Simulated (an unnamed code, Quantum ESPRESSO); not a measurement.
# STM maps of black phosphorene, 1 layer, part 2 of 4

Wanted: constant-height and constant-current maps of black phosphorene, 1 layer.

Quantum ESPRESSO 7.5; plane-wave DFT, LDA, GBRV ultrasoft pseudopotentials; geometry and cross-check by the unnamed code with PAW datasets.

So far. Step 2 (Geometry from the unnamed code): The relaxation lowers the energy by 25 meV an atom.

### Step 3. Ground state

Both faces are alike, so no dipole correction is needed.

Level of this step: plane-wave DFT, LDA, GBRV ultrasoft pseudopotentials (Quantum ESPRESSO 7.5).

scf.in reads:

```
&control
  prefix = 'scf'
  outdir = './out'
  pseudo_dir = './pseudo'
  calculation = 'scf'
  tprnfor = .true.
/
&system
  ibrav = 0
  nat = 4
  ntyp = 1
  ecutwfc = 40
  ecutrho = 200
  occupations = 'smearing'
  smearing = 'gaussian'
  degauss = 0.01
/
&electrons
  conv_thr = 1e-07
  mixing_beta = 0.4
  electron_maxstep = 120
  mixing_mode = 'local-TF'
/
ATOMIC_SPECIES
  P   30.9738  p_lda_v1.5.uspp.F.UPF
CELL_PARAMETERS angstrom
  4.62000000000000 0.00000000000000 0.00000000000000
  0.00000000000000 3.30000000000000 0.00000000000000
  0.00000000000000 0.00000000000000 18.24000000000000
ATOMIC_POSITIONS crystal
  P   0.088655116625 0.000000000000 0.442206434762
  P   0.411157936448 0.500000000000 0.442211304840
  P   0.911344883375 0.000000000000 0.557793565238
  P   0.588842063552 0.500000000000 0.557788695160
K_POINTS automatic
  8 8 1 0 0 0
```

Started as:

```console
$ OMP_NUM_THREADS=1 mpirun -n 2 pw.x -nk 2 -in scf.in > scf.out
```

Log:

```text
Program PWSCF v.7.5 starts
[citation notice left out]

     Parallel version (MPI & OpenMP), running on       2 processor cores
     Number of MPI processes:                 2
     Threads/MPI process:                     1

     MPI processes distributed on     1 nodes
[...]
Current dimensions of program PWSCF are:
     Max number of different atomic species (ntypx) = 10
     Max number of k-points (npk) =  40000
     Max angular momentum in pseudopotentials (lmaxx) =  4
     Message from routine setup:
     using ibrav=0 with symmetry is DISCOURAGED, use correct ibrav instead

     K-points division:     npool     =       2
     Subspace diagonalization in iterative solution of the eigenvalue problem:
     a serial algorithm will be used

     G-vector sticks info
     --------------------
     sticks:   dense  smooth     PW     G-vecs:    dense   smooth      PW
     Sum         871     699    203                89625    64257   10587

     Using Slab Decomposition

     bravais-lattice index     =            0
     lattice parameter (alat)  =       8.7305  a.u.
     unit-cell volume          =    1876.6244 (a.u.)^3
     number of atoms/cell      =            4
     number of atomic types    =            1
     number of electrons       =        20.00
     number of Kohn-Sham states=           14
     kinetic-energy cutoff     =      40.0000  Ry
     charge density cutoff     =     200.0000  Ry
     scf convergence threshold =      1.0E-07
     mixing beta               =       0.4000
     number of iterations used =            8  local-TF  mixing
     Exchange-correlation=  SLA  PZ   NOGX NOGC
                           (   1   1   0   0   0   0   0)

     celldm(1)=   8.730535  celldm(2)=   0.000000  celldm(3)=   0.000000
     celldm(4)=   0.000000  celldm(5)=   0.000000  celldm(6)=   0.000000

     crystal axes: (cart. coord. in units of alat)
               a(1) = (   1.000000   0.000000   0.000000 )
               a(2) = (   0.000000   0.714286   0.000000 )
               a(3) = (   0.000000   0.000000   3.948052 )

     reciprocal axes: (cart. coord. in units 2 pi/alat)
               b(1) = (  1.000000  0.000000  0.000000 )
               b(2) = (  0.000000  1.400000  0.000000 )
               b(3) = (  0.000000  0.000000  0.253289 )

     PseudoPot. # 1 for P  read from file:
     ./pseudo/p_lda_v1.5.uspp.F.UPF
     Pseudo is Ultrasoft + core correction, Zval =  5.0
     Generated by new atomic code, or converted to UPF format
     Using radial grid of  903 points,  6 beta functions with:
                l(1) =   0
                l(2) =   0
                l(3) =   1
                l(4) =   1
                l(5) =   2
                l(6) =   2
     Q(r) pseudized with  8 coefficients,  rinner =    1.300   1.300   1.300
                                                       1.300   1.300

     atomic species   valence    mass     pseudopotential
     P                 5.00    30.97380     P ( 1.00)

      4 Sym. Ops., with inversion, found

   Cartesian axes

     site n.     atom                  positions (alat units)
         1        P      tau(   1) = (   0.0886551   0.0000000   1.7458540  )
         2        P      tau(   2) = (   0.4111579   0.3571429   1.7458732  )
         3        P      tau(   3) = (   0.9113449   0.0000000   2.2021980  )
         4        P      tau(   4) = (   0.5888421   0.3571429   2.2021787  )

     number of k points=    25  Gaussian smearing, width (Ry)=  0.0100
                       cart. coord. in units 2pi/alat
        k(    1) = (   0.0000000   0.0000000   0.0000000), wk =   0.0312500
        k(    2) = (   0.0000000   0.1750000   0.0000000), wk =   0.0625000
        k(    3) = (   0.0000000   0.3500000   0.0000000), wk =   0.0625000
        k(    4) = (   0.0000000   0.5250000   0.0000000), wk =   0.0625000
        k(    5) = (   0.0000000  -0.7000000   0.0000000), wk =   0.0312500
        k(    6) = (   0.1250000   0.0000000   0.0000000), wk =   0.0625000
        k(    7) = (   0.1250000   0.1750000   0.0000000), wk =   0.1250000
        k(    8) = (   0.1250000   0.3500000   0.0000000), wk =   0.1250000
        k(    9) = (   0.1250000   0.5250000   0.0000000), wk =   0.1250000
        k(   10) = (   0.1250000  -0.7000000   0.0000000), wk =   0.0625000
[...]
k(   25) = (  -0.5000000  -0.7000000   0.0000000), wk =   0.0312500

     Dense  grid:    89625 G-vectors     FFT dimensions: (  40,  30, 160)

     Smooth grid:    64257 G-vectors     FFT dimensions: (  36,  25, 144)

     Initial potential from superposition of free atoms

     starting charge      19.9994, renormalised to      20.0000

     negative rho (up, down):  1.310E-04 0.000E+00
     Starting wfcs are   16 randomized atomic wfcs

     Self-consistent Calculation

     iteration #  1     ecut=    40.00 Ry     beta= 0.40
     Davidson diagonalization with overlap
     ethr =  1.00E-02,  avg # of iterations =  3.1

     Threshold (ethr) on eigenvalues was too large:
     Diagonalizing with lowered threshold

     Davidson diagonalization with overlap
     ethr =  3.03E-04,  avg # of iterations =  2.8

     negative rho (up, down):  7.031E-06 0.000E+00

     total energy              =     -62.22060513 Ry
     estimated scf accuracy    <       0.06275224 Ry

     iteration #  2     ecut=    40.00 Ry     beta= 0.40
[...]
negative rho (up, down):  2.469E-08 0.000E+00

[...]
total energy              =     -62.21004457 Ry
     estimated scf accuracy    <       0.03187144 Ry

     iteration #  3     ecut=    40.00 Ry     beta= 0.40
[...]
total energy              =     -62.21205422 Ry
     estimated scf accuracy    <       0.00138536 Ry

     iteration #  4     ecut=    40.00 Ry     beta= 0.40
[...]
total energy              =     -62.21207023 Ry
     estimated scf accuracy    <       0.00087881 Ry

     iteration #  5     ecut=    40.00 Ry     beta= 0.40
[...]
total energy              =     -62.21216856 Ry
     estimated scf accuracy    <       0.00028391 Ry

     iteration #  6     ecut=    40.00 Ry     beta= 0.40
[...]
negative rho (up, down):  1.090E-05 0.000E+00

[...]
total energy              =     -62.21220962 Ry
     estimated scf accuracy    <       0.00021289 Ry

     iteration #  7     ecut=    40.00 Ry     beta= 0.40
[...]
negative rho (up, down):  3.614E-04 0.000E+00

[...]
total energy              =     -62.21224746 Ry
     estimated scf accuracy    <       0.00006013 Ry

     iteration #  8     ecut=    40.00 Ry     beta= 0.40
[...]
negative rho (up, down):  4.714E-04 0.000E+00

[...]
total energy              =     -62.21233412 Ry
     estimated scf accuracy    <       0.00001878 Ry

     iteration #  9     ecut=    40.00 Ry     beta= 0.40
[...]
negative rho (up, down):  3.551E-04 0.000E+00

[...]
total energy              =     -62.21234368 Ry
     estimated scf accuracy    <       0.00000219 Ry

     iteration # 10     ecut=    40.00 Ry     beta= 0.40
[...]
negative rho (up, down):  3.055E-04 0.000E+00

[...]
total energy              =     -62.21234533 Ry
     estimated scf accuracy    <       0.00000073 Ry

     iteration # 11     ecut=    40.00 Ry     beta= 0.40
[...]
negative rho (up, down):  3.327E-04 0.000E+00

[...]
End of self-consistent calculation

          k = 0.0000 0.0000 0.0000 (  8041 PWs)   bands (ev):

   -16.8457 -14.3877 -11.0555  -7.5813  -6.6068  -6.4424  -5.2250  -3.6494
    -3.6155  -1.9096  -1.1033  -0.3643   0.6711   1.3603

          k = 0.0000 0.1750 0.0000 (  8025 PWs)   bands (ev):

   -16.6602 -14.1942 -11.1357  -7.4410  -6.8020  -6.2774  -6.1558  -4.5407
    -3.5411  -1.9535  -0.9302   0.4354   1.0770   1.9186

          k = 0.0000 0.3500 0.0000 (  8019 PWs)   bands (ev):

   -16.1098 -13.6166 -11.6101  -7.9905  -7.2214  -7.0647  -5.8050  -5.0119
    -3.5235  -2.3171  -0.7460  -0.4407   1.3574   1.5221

          k = 0.0000 0.5250 0.0000 (  8008 PWs)   bands (ev):

   -15.2164 -12.7093 -12.6639  -9.7438  -7.3137  -6.6819  -5.1299  -4.7044
    -3.9256  -3.0813  -0.7717  -0.2410  -0.1802   0.7432

          k = 0.0000-0.7000 0.0000 (  8016 PWs)   bands (ev):

   -14.0354 -14.0337 -11.3568 -11.3566  -6.8409  -6.8395  -4.6039  -4.6007
    -3.8608  -3.8602  -0.7977  -0.7928   0.1428   0.1459

          k = 0.1250 0.0000 0.0000 (  8027 PWs)   bands (ev):

   -16.7703 -14.4921 -11.0815  -8.0381  -6.3534  -6.1221  -5.1671  -3.7024
    -3.2884  -2.4732  -0.5911  -0.3060   0.5055   1.3144

[...]
the Fermi energy is    -1.5041 ev

!    total energy              =     -62.21234553 Ry
     estimated scf accuracy    <       0.00000001 Ry
     smearing contrib. (-TS)   =      -0.00000003 Ry
     internal energy E=F+TS    =     -62.21234550 Ry

     The total energy is F=E-TS. E is the sum of the following terms:
     one-electron contribution =    -307.37781190 Ry
     hartree contribution      =     156.99873422 Ry
     xc contribution           =     -23.55526648 Ry
     ewald contribution        =     111.72199867 Ry

     convergence has been achieved in  11 iterations

     negative rho (up, down):  3.327E-04 0.000E+00

     Forces acting on atoms (cartesian axes, Ry/au):

     atom    1 type  1   force =     0.00402967    0.00000000    0.00880291
     atom    2 type  1   force =    -0.00384180    0.00000000    0.00871357
     atom    3 type  1   force =    -0.00402967    0.00000000   -0.00880291
     atom    4 type  1   force =     0.00384180    0.00000000   -0.00871357

     Total force =     0.019205     Total SCF correction =     0.000069

[...]
=------------------------------------------------------------------------------=
   JOB DONE.
=------------------------------------------------------------------------------=
```

Read from the output:

- free energy: -846.4421 eV
- Fermi energy: -1.504 eV

### Step 4. Electrostatic potential

The electrostatic potential (plot_num = 11) is written and averaged over planes.

pot.in reads:

```
&inputpp
  prefix = 'scf'
  outdir = './out'
  filplot = 'pot.dat'
  plot_num = 11
/
```

Started as:

```console
$ OMP_NUM_THREADS=1 mpirun -n 2 pp.x -in pot.in > pot.out
```

Log:

```text
[banner, memory and clock lines left out]
Program POST-PROC v.7.5 starts

          URL

     ./out/scf.save/

     IMPORTANT: XC functional enforced from input :
     Exchange-correlation= PZ
                           (   1   1   0   0   0   0   0)
     Any further DFT definition will be discarded
     Please, verify this is what you really want

     negative rho (up, down):  3.327E-04 0.000E+00

     Calling punch_plot, plot_num =  11
     Writing data to file  pot.dat
     Message from routine chdens:
     namelist plot not found or invalid, exiting
```

Numbers from this step:

```
slope of the potential above                                          : 2.40e-5 eV/Å
upper vacuum line continued to the top atoms, over the Fermi level    : 4.818 eV
slope of the potential below                                          : -1.43e-5 eV/Å
lower vacuum line continued to the bottom atoms, over the Fermi level : 4.818 eV
vacuum level at the upper face over a Fermi level inside the gap      : 4.818 eV
vacuum level at the lower face over a Fermi level inside the gap      : 4.818 eV
```

Electrostatic potential energy of an electron; zero at the Fermi level, which the smearing puts inside the gap. The potential energy, planar mean by z:

| z (Å) | potential energy, planar mean (eV) |
| --- | --- |
| 0.0 | 4.82 |
| 0.5 | 4.82 |
| 1.0 | 4.82 |
| 1.5 | 4.82 |
| 2.0 | 4.82 |
| 2.5 | 4.82 |
| 3.0 | 4.82 |
| 3.5 | 4.82 |
| 4.0 | 4.82 |
| 4.5 | 4.82 |
| 5.0 | 4.81 |
| 5.5 | 4.79 |
| 6.0 | 4.69 |
| 6.5 | 4.26 |
| 7.0 | 2.32 |
| 7.5 | -5.35 |
| 8.0 | -16.9 |
| 8.5 | -9.78 |
| 9.0 | -0.816 |
| 9.5 | -3.93 |
| 10.0 | -15.9 |
| 10.5 | -12.1 |
| 11.0 | -0.163 |
| 11.5 | 3.67 |
| 12.0 | 4.56 |
| 12.5 | 4.76 |
| 13.0 | 4.81 |
| 13.5 | 4.82 |
| 14.0 | 4.82 |
| 14.5 | 4.82 |
| 15.0 | 4.82 |
| 15.5 | 4.82 |
| 16.0 | 4.82 |
| 16.5 | 4.82 |
| 17.0 | 4.82 |
| 17.5 | 4.82 |
| 18.0 | 4.82 |

The vacuum is flat to 0.1 meV/Å, so its level is well defined. Inside the slab the curve depends on the local part of the pseudopotentials; only the vacuum level has a meaning of its own.

### Step 5. Non-self-consistent run on a denser mesh

An energy window needs more k-points and empty bands than the ground state, and tightly converged tails in the vacuum.

nscf.in, as its differences from the input of step 3:

```diff
@@ -1,7 +1,6 @@
 &control
-  prefix = 'scf'
+  prefix = 'nscf'
   outdir = './out'
   pseudo_dir = './pseudo'
-  calculation = 'scf'
-  tprnfor = .true.
+  calculation = 'nscf'
 /
@@ -16,5 +15,6 @@
   degauss = 0.01
+  nbnd = 18
 /
 &electrons
-  conv_thr = 1e-07
+  conv_thr = 1e-09
   mixing_beta = 0.4
@@ -22,2 +22,3 @@
   mixing_mode = 'local-TF'
+  diago_full_acc = .true.
 /
@@ -35,2 +36,2 @@
 K_POINTS automatic
-  8 8 1 0 0 0
+  14 20 1 0 0 0
```

Started as:

```console
$ cp -r out/scf.save out/nscf.save
$ cp out/scf.xml out/nscf.xml
$ OMP_NUM_THREADS=1 mpirun -n 2 pw.x -nk 1 -in nscf.in > nscf.out
```

Log:

```text
[banner, memory and clock lines left out]
Program PWSCF v.7.5 starts
[citation notice left out]

[...]
Message from routine setup:
[...]
bravais-lattice index     =            0
     lattice parameter (alat)  =       8.7305  a.u.
     unit-cell volume          =    1876.6244 (a.u.)^3
     number of atoms/cell      =            4
     number of atomic types    =            1
     number of electrons       =        20.00
     number of Kohn-Sham states=           18
     kinetic-energy cutoff     =      40.0000  Ry
     charge density cutoff     =     200.0000  Ry
     Exchange-correlation=  SLA  PZ   NOGX NOGC
                           (   1   1   0   0   0   0   0)

[...]
PseudoPot. # 1 for P  read from file:
     ./pseudo/p_lda_v1.5.uspp.F.UPF
     Pseudo is Ultrasoft + core correction, Zval =  5.0
     Generated by new atomic code, or converted to UPF format
     Using radial grid of  903 points,  6 beta functions with:
                l(1) =   0
                l(2) =   0
                l(3) =   1
                l(4) =   1
                l(5) =   2
                l(6) =   2
     Q(r) pseudized with  8 coefficients,  rinner =    1.300   1.300   1.300
                                                       1.300   1.300

     atomic species   valence    mass     pseudopotential
     P                 5.00    30.97380     P ( 1.00)

      4 Sym. Ops., with inversion, found

[...]
number of k points=    88  Gaussian smearing, width (Ry)=  0.0100
[...]
Dense  grid:    89625 G-vectors     FFT dimensions: (  40,  30, 160)

     Smooth grid:    64257 G-vectors     FFT dimensions: (  36,  25, 144)

     The potential is recalculated from file :
     ./out/nscf.save/charge-density

     negative rho (up, down):  3.327E-04 0.000E+00
     Starting wfcs are   16 randomized atomic wfcs +    2 random wfcs

     Band Structure Calculation
     Davidson diagonalization with overlap
     c_bands:  1 eigenvalues not converged
     c_bands:  2 eigenvalues not converged
     c_bands:  1 eigenvalues not converged
     c_bands:  1 eigenvalues not converged
     c_bands:  2 eigenvalues not converged
     c_bands:  1 eigenvalues not converged
     c_bands:  1 eigenvalues not converged
     c_bands:  1 eigenvalues not converged
     c_bands:  2 eigenvalues not converged

     ethr =  5.00E-12,  avg # of iterations =103.9

     End of band structure calculation

          k = 0.0000 0.0000 0.0000 (  8041 PWs)   bands (ev):

   -16.8459 -14.3881 -11.0557  -7.5815  -6.6071  -6.4426  -5.2252  -3.6497
    -3.6157  -1.9098  -1.1036  -0.3645   0.6708   1.3601   2.5336   2.7191
     3.6201   4.0508

          k = 0.0000 0.0700 0.0000 (  8023 PWs)   bands (ev):

   -16.8162 -14.3571 -11.0656  -7.5587  -6.6274  -6.4160  -5.4204  -3.8525
    -3.6020  -1.9076  -1.0757  -0.0971   0.9368   1.1704   2.5638   2.7524
     3.6556   3.8593

[...]
the Fermi energy is    -1.4961 ev
     (compare with:    -1.5041 eV, computed in scf)

[...]
```

Numbers from this step:

- Fermi energy: -1.496 eV

(Part 2 of 4 ends here.)

[Logs are printed without paths, hosts, clocks, repeated set-up lines and the standing remarks that a program may print on its own settings, such as how far it seeks lower states.]

[Hosts, paths, dates, database ids (printed as entryN), source tags and the programs' standing remarks are cut or masked in the printed files.]

[Maps of the electrostatic potential energy from the unnamed code leave out the sawtooth potential of an applied field or a dipole correction, so their vacuum need not be flat; planar profiles and work functions include it.]
